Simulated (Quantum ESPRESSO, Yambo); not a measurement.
# Quasiparticle gap of Ti2CO2 (MXene monolayer) in Yambo, part 3 of 3

Aim: the G0W0 gap of Ti2CO2 (MXene monolayer) on PBE, step by step.

Quantum ESPRESSO 7.5 and Yambo 5.3.0; PBE and many-body steps on it, plane waves. Known limits of the many-body steps: not at the basis limit.

So far. Step 3 (Bands along the symmetry lines): The gap is 0.345 eV, as in the run before at this level. Step 4 (Empty states on the mesh, 9×9×1 mesh, 210 bands): On this mesh the gap is 0.360 eV.

## (6) Screening and self-energy, 9×9×1 mesh, 210 bands, screening to 136.1 eV

Now the one-shot GW correction: screening in the RPA, then the self-energy of the levels asked for.

This step: G0W0 on PBE, plane waves, norm-conserving pseudopotentials.

Contents of gw3.in:

```
HF_and_locXC
gw0
dyson
ppa
em1d
rim_cut
rim_w
RandQpts= 3000000
RandGvec= 100 RL
CUTGeo= "slab z"
RandGvecW= 9 RL
EXXRLvcs= 76 Ry
VXCRLvcs= 304 Ry
Chimod= "HARTREE"
% BndsRnXp
 1 | 210 |
%
NGsBlkXp= 10 Ry
% LongDrXp
 1 | 1 | 0 |
%
% GbndRnge
 1 | 210 |
%
DysSolver= "n"
ExtendOut
PPAPntXp= 27.21138 eV
% QPkrange
 1 | 1 | 19 | 22 |
 5 | 5 | 19 | 22 |
%
```

Run with:

```
$ OMP_NUM_THREADS=1 mpirun -n 8 yambo -F gw3.in -J gw3 -C gw3 > gw3.log
```

Log:

```text
 Yambo, version 5.3.0

 [02] CORE Variables Setup
 =========================

  [... cell, symmetries and grids as in the set-up ...]

  [02.05] Energies & Occupations
  ==============================

  [X] === General ===
  [X] Electronic Temperature                        :  0.000000  0.000000 [eV K]
  [X] Bosonic    Temperature                        :  0.000000  0.000000 [eV K]
  [X] Finite Temperature mode                       : no
  [X] El. density                                   :  0.27965E+24 [cm-3]
  [X] Fermi Level                                   :  0.788688 [eV]

  [X] === Gaps and Widths ===
  [X] Conduction Band Min                           :  0.359985 [eV]
  [X] Valence Band Max                              :  0.000000 [eV]
  [X] Filled Bands                                  :  20
  [X] Empty Bands                                   :   21  210
  [X] Direct Gap                                    :  0.649931 [eV]
  [X] Direct Gap localized at k                     :  1
  [X] Indirect Gap                                  :  0.359985 [eV]
  [X] Indirect Gap between kpts                     :   1   5
  [X] Last valence band width                       :  2.814646 [eV]
  [X] 1st conduction band width                     :  0.789666 [eV]

 [03] Transferred momenta grid and indexing
 ==========================================

 IBZ Q-points                                      :  12
 BZ  Q-points                                      :   81

 K/Q-points units:
 rlu = crystal or reduced units; cc = cartesian coordinates; iku = interal k-units

 Q [ 1]         [rlu]:  0.000000  0.000000  0.000000
 Q [ 2]         [rlu]: -0.30039E-17  0.11111       0.0000
 Q [ 3]         [rlu]: -0.60078E-17  0.22222       0.0000
 Q [ 4]         [rlu]: -0.90117E-17  0.33333       0.0000
 Q [ 5]         [rlu]: -0.12016E-16  0.44444       0.0000
 Q [ 6]         [rlu]:  0.111111  0.111111  0.000000
 Q [ 7]         [rlu]:  0.111111  0.222222  0.000000
 Q [ 8]         [rlu]:  0.111111  0.333333  0.000000
 Q [ 9]         [rlu]:  0.111111  0.444444  0.000000
 Q [10]         [rlu]:  0.222222  0.222222  0.000000
 Q [11]         [rlu]:  0.222222  0.333333  0.000000
 Q [12]         [rlu]:  0.333333  0.333333  0.000000

 [04] Coloumb potential Random Integration (RIM)
 ===============================================

 Performing RIM of v_slab

  [04.01] RIM initialization
  ==========================

  * Diagonal components only detected *

  8 x (sBL volume)        :  0.025381 [a.u.]
  sBZ random points       :  3000000
  Points outside the sBZ  :  24000829
  RL volume               :  0.256982 [a.u.]
  Integrated volume       :  0.256974 [a.u.]

  [04.02] RIM integrals
  =====================

  Gamma point sphere radius             :  0.033067 [a.u.]
  Points outside the sphere             :  2398884
  [Int_sBZ(q=0) 1/q^2]*(Vol_sBZ)^(-1/3) =:  7.501542
                                 should be <:  7.795600

  Summary of Coulomb integrals for non-metallic bands |Q|[au] RIM/Bare

  Q [1] 0.100000E-4 0.962279 * Q [2] 0.140828 1.003926
  Q [6] 0.243922 1.026489 * Q [3] 0.281656 1.024712
  Q [7] 0.372596 1.018044 * Q [4] 0.422485 1.014796
  Q [10] 0.487843 1.011456 * Q [8] 0.507763 1.010639
  Q [5] 0.563313 1.008724 * Q [11] 0.613856 1.007362
  Q [9] 0.645356 1.006671 * Q [12] 0.731765 1.005179
  Non-periodic chartesian directions : none
  Optical renormalization            :  34.01507 [au]
  Polarizability dimension           : length

 [05] Coloumb potential CutOffslab
 =================================

 Cut directionsZ
 Slab Cutoff:Z
 Symmetry test passed : yes

 [06] Dipoles
 ============

  [06.01] Setup: observables and procedures
  =========================================

  [WARNING] [x,Vnl] slows the Dipoles computation. To neglect it rename the ns.kb_pp file

 [07] Dynamic Dielectric Matrix (PPA)
 ====================================

 [SLK-Inversion]  Pools        :  2
 [SLK-Inversion]  BLACS grid   :  2  2

 [WR./gw3//ndb.pp]---------------------------------------------------------------
  Brillouin Zone Q/K grids (IBZ/BZ)                :   12   81   12   81
  RL vectors                                       :  13559 [WF]
  Coulomb cutoff potential                         : slab z
  Electronic Temperature                           :  0.000000 [K]
  Bosonic    Temperature                           :  0.000000 [K]
  PPA    diel. fun.  energies                      : Perdew, Burke & Ernzerhof(X)+Perdew, Burke & Ernzerhof(C)
  wavefunctions                                    : Perdew, Burke & Ernzerhof(X)+Perdew, Burke & Ernzerhof(C)
  Global Gauge                                     : length
  X matrix size                                    :   509
  X band range                                     :    1  210
  X e/h energy range                               : -1.000000 -1.000000 [eV]
  X Time ordering                                  : R
  X Hxc Kernel                                     : HARTREE
  X Drude frequency                                :  0.000000  0.000000
  X poles                                          :  100.0000 [o/o]
  RL vectors in the sum                            :  13559
  [r,Vnl] included                                 : yes
  Field direction                                  :  0.707107E-5  0.707107E-5   0.00000
  BZ energy Double Grid                            : no
  BZ energy DbGd points                            : 0
  BZ Q point size factor                           : -1.000000
  X Optical Averaged directions                    : none

 [08] Local Exchange-Correlation + Non-Local Fock
 ================================================

 [VXC] Plane waves :   86337
 [EXS] Plane waves :  10745

 QP @ state[ 1 ] K range:  1  1
 QP @ state[ 1 ] b range:  19  22
 QP @ state[ 2 ] K range:   5   5
 QP @ state[ 2 ] b range:  19  22

 [xc] Functional : Perdew, Burke & Ernzerhof(X)+Perdew, Burke & Ernzerhof(C)
 [xc] LIBXC used to calculate xc functional
  PP Number of Atomic Species                      :  3
  NLCC RL compoments                               :   86337
  PP Number of Atomic Species                      :  3
  NLCC RL compoments                               :   86337

 [xc] E_xc :  -23.30787 [Ha]
      E_xc :  -46.61575 [Ry]

  Local XC kind (lXC) : Perdew, Burke & Ernzerhof(X)+Perdew, Burke & Ernzerhof(C)
  Non-Local XC kind (nlXC) : Hartree-Fock

  Corrections @ K [1] :  [eV]
 <19|nlXC|19> = -18.33293 -0.18134E-17 <19|lXC|19> = -17.47695  0.000000
 <20|nlXC|20> = -18.33293  0.68642E-17 <20|lXC|20> = -17.47695  0.000000
 <21|nlXC|21> = -12.84334  0.26556E-17 <21|lXC|21> = -19.73059  0.000000
 <22|nlXC|22> = -12.84335 -0.27209E-17 <22|lXC|22> = -19.73059 -0.75527E-15

  Corrections @ K [5] :  [eV]
 <19|nlXC|19> = -19.71476  0.57288E-17 <19|lXC|19> = -16.93798 -0.47204E-16
 <20|nlXC|20> = -18.40304  0.15666E-16 <20|lXC|20> = -16.60656 -0.43332E-16
 <21|nlXC|21> = -13.15493  0.44596E-18 <21|lXC|21> = -18.77189  0.000000
 <22|nlXC|22> = -12.24535  0.56936E-18 <22|lXC|22> = -20.26081  0.000000

 [09] Dyson equation: Newton solver
 ==================================

  [09.01] RIM-W interpolation
  ===========================

  [WARNING] RIM-W works only for 2D semiconductors with slab cutoff
  Found compatible q grid: 2D
  q_min[ 1 ]:  0.11111      0.31452E-11   0.0000     [rlu]
   0.111111  0.055556  0.000000 [iku]
  q_min[ 2 ]:  0.26210E-11  0.11111       0.0000     [rlu]
   0.11092E-10  0.11111       0.0000     [iku]
  G-vectors :   9
  G-vectors loaded:   63
  Number of interpolated frequencies:  2

  Evaluating coefficients q = 0
  Evaluating coefficients q = 0

  [09.02] RIM-W integrals
  =======================

  8 x (sBL volume)        :  0.025381 [a.u.]
  sBZ random points       :  3000000
  Points outside the sBZ  :  24000829
  RL volume               :  0.256982 [a.u.]
  Integrated volume       :  0.256974 [a.u.]

  [09.03] RIM integrals
  =====================

  Comparison between head Wc = W - v averages: < Wc > [au] RIM-W/RIM

   < -Wc [Q = 1] > 0.372607E-1 0.112406E-3 * < -Wc [Q = 2] > 0.004759 0.004621
   < -Wc [Q = 3] > 0.903274E-3 0.886599E-3 * < -Wc [Q = 4] > 0.322506E-3 0.319541E-3
   < -Wc [Q = 5] > 0.153025E-3 0.152226E-3 * < -Wc [Q = 6] > 0.001297 0.001267
   < -Wc [Q = 7] > 0.445310E-3 0.440463E-3 * < -Wc [Q = 8] > 0.200822E-3 0.199648E-3
   < -Wc [Q = 9] > 0.106623E-3 0.106234E-3 * < -Wc [Q = 10] > 0.223003E-3 0.221642E-3
   < -Wc [Q = 11] > 0.121875E-3 0.121407E-3 * < -Wc [Q = 12] > 0.754823E-4 0.752639E-4

  Comparison between head Wc = W - v averages: < Wc > [au] RIM-W/RIM

   < -Wc [G = 1,G`=0] > 0.372607E-1 0.112406E-3 * < -Wc [G = 2,G`=0] >-0.001766 0.000000
   < -Wc [G = 3,G`=0] >-0.001767 0.000000 * < -Wc [G = 4,G`=0] > 0.209485E-4  0.00000
   < -Wc [G = 5,G`=0] > 0.209530E-4  0.00000 * < -Wc [G = 6,G`=0] > 0.115841E-3  0.00000
   < -Wc [G = 7,G`=0] > 0.115838E-3  0.00000 * < -Wc [G = 8,G`=0] >-0.229972E-4  0.00000
   < -Wc [G = 9,G`=0] >-0.229978E-4  0.00000

 [10] G0W0 (W PPA)
 =================

 [  GW  ] Bands range     :    1  210
 [GW/PPA] G damping       :  0.100000 [eV]

 QP @ state[ 1 ] K range:  1  1
 QP @ state[ 1 ] b range:  19  22
 QP @ state[ 2 ] K range:   5   5
 QP @ state[ 2 ] b range:  19  22

  Sc/G bands                                       :    1  210
  Sc/G damping                                     :  0.100000 ev
  Sc bands terminator                              : no
  Sx RL components                                 :  10745

  QP @ state[ 1 ] K range                          :  1  1
  QP @ state[ 1 ] b range                          :  19  22
  QP @ state[ 2 ] K range                          :   5   5
  QP @ state[ 2 ] b range                          :  19  22
  GF energies kind                                 : Perdew, Burke & Ernzerhof(X)+Perdew, Burke & Ernzerhof(C)
  GF WF`s kind                                     : Perdew, Burke & Ernzerhof(X)+Perdew, Burke & Ernzerhof(C)
  Xs energies kind                                 : Perdew, Burke & Ernzerhof(X)+Perdew, Burke & Ernzerhof(C)
  Xs WF`s kind                                     : Perdew, Burke & Ernzerhof(X)+Perdew, Burke & Ernzerhof(C)

 [14] Game Over & Game summary
```

This step gave:

| Item | Value |
| --- | --- |
| G0W0 gap on the points computed | 1.166 eV |
| starting gap on the mesh | 0.3600 eV |
| k of the valence top | 0, 0, 0 |
| k of the conduction bottom | 0, 0.4444, 0 |
| least direct G0W0 gap on the computed points | 1.618 eV |
| Z at the valence top | 0.7105 |
| Z at the conduction bottom | 0.7014 |

The gap on the mesh goes from 0.36 eV to 1.17 eV, a correction of +0.81 eV.

Limits: finite bands, cutoff and mesh. v1 is the top filled band, c1 the lowest empty one. The levels before and after the correction (eV, zero at the valence-band top of each column):

```csv
,conduction bottom,valence top
Kohn-Sham,0.36,0.00
G0W0,1.17,0.00
```

```csv
,level,energy (eV)
Kohn-Sham,Γ v2-v1,0.000
Kohn-Sham,Γ c1-c2,0.650
Kohn-Sham,(0 0.444 0) v2,-1.884
Kohn-Sham,(0 0.444 0) v1,-1.547
Kohn-Sham,(0 0.444 0) c1,0.360
Kohn-Sham,(0 0.444 0) c2,1.615
G0W0,Γ v2-v1,0.000
G0W0,Γ c1-c2,1.618
G0W0,(0 0.444 0) v2,-2.113
G0W0,(0 0.444 0) v1,-1.704
G0W0,(0 0.444 0) c1,1.166
G0W0,(0 0.444 0) c2,2.681
```

## (7) Where the time went

Times are wall times on the hardware named with each run, good to a factor of about two.

| step | time | memory (GiB) |
| --- | --- | --- |
| ground state | 23 s | 1.0 |
| bands along the symmetry lines | 5.6 s | 0.8 |
| empty states on the mesh | 23 s | 1.3 |

## (8) Results

* PBE gap: 0.34 eV, indirect
* G0W0 gap on the mesh: 1.17 eV
* GW settings: 9×9×1 mesh, 210 bands, screening to 136.1 eV, Godby-Needs plasmon pole
* known limits: not at the basis limit

**Reading.** G0W0 moves the gap on the mesh from 0.36 eV to 1.17 eV (+0.81 eV), with Z of 0.71 and 0.70 at the edges. Only 2 of the mesh's irreducible points were corrected, so a valley elsewhere could overtake. The dearest step here is «screening and self-energy». Bands and cutoff are finite, so the gap is not at the basis limit. The miss can reach some tenths of an eV and take either sign; the mesh is an error of its own. In the G0W0 run levels were corrected at 2 k points alone, so a gap called «on the mesh» is the least over those, and an edge elsewhere would be missed.

[Paths, hosts, dates, memory and timing lines, banners, echoed tables and standing remarks are left out of the program output.]

[Logs are printed without paths, hosts, clocks, repeated set-up lines and the standing remarks that a program may print on its own settings, such as how far it seeks lower states.]

[Runs of the session that timed out or met a known fault of the program may be left out.]

[Hosts, paths, dates, database ids (printed as entryN), source tags and the programs' standing remarks are cut or masked in the printed files.]
